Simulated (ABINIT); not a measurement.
An input for ABINIT 10.8.3 (AlGaP2 (zincblende [001] superlattice) (P-4m2)):

The structure was built from a prototype and need not be the compound's stable phase.

```
acell 3*1.0 Angstrom
rprim 
  3.831797478269 -0.000000000000 -0.000000000000
  -0.000000000000 3.831797478269 0.000000000000
  -0.000000000000 0.000000000000 5.404841216857
ntypat 3
znucl 31 15 13
natom 4
typat 1 2 3 2
xred 
  -0.000000000000 -0.000000000000 0.125000000000
  0.500000000000 -0.000000000000 0.374237784154
  0.500000000000 0.500000000000 0.625000000000
  -0.000000000000 0.500000000000 0.875739439871
pp_dirpath "pseudos"
pseudos "Ga.upf, P.upf, Al.upf"
ecut 45
ngkpt 4 4 2
nshiftk 1
shiftk 0 0 0
kptopt 1
chksymbreak 0
istwfk *1
occopt 1
irdwfk 1
optdriver 4
nband 122
gwcalctyp 0
ecutsigx 45
symsigma 0
nkptgw 2
kptgw 
  0.0000000000 0.0000000000 0.0000000000
  0.5000000000 0.5000000000 0.0000000000
bdgw 
  16 19
  15 19
ecuteps 5
irdscr 1
ppmodel 1
indata_prefix "in"
outdata_prefix "out"
tmpdata_prefix "tmp"
```

```sh
OMP_NUM_THREADS=1 mpirun -n 8 abinit run.abi > log
```

**Question.** Estimate wall time and host memory on 8 MPI ranks of Arm Neoverse N1, shared host.

It took 43 s; on shared hardware allow 21 s to 86 s. Peak host memory was 3.0 GiB.

[Paths, hosts, dates, memory and timing lines, banners, echoed tables and standing remarks are left out of the program output.]

[Logs are printed without paths, hosts, clocks, repeated set-up lines and the standing remarks that a program may print on its own settings, such as how far it seeks lower states.]

[Runs of the session that timed out or met a known fault of the program may be left out.]

[Hosts, paths, dates, database ids (printed as entryN), source tags and the programs' standing remarks are cut or masked in the printed files.]

[G0W0 gaps are taken among the corrected bands and points alone; a level outside them can change the order at an edge.]

[Where the unnamed code stands beside ABINIT at settings called matched, ABINIT's density can come from a denser mesh and the files from another edition; pairs whose starting gaps differed by over 0.03 eV were left out, so agreement reads better than it is.]
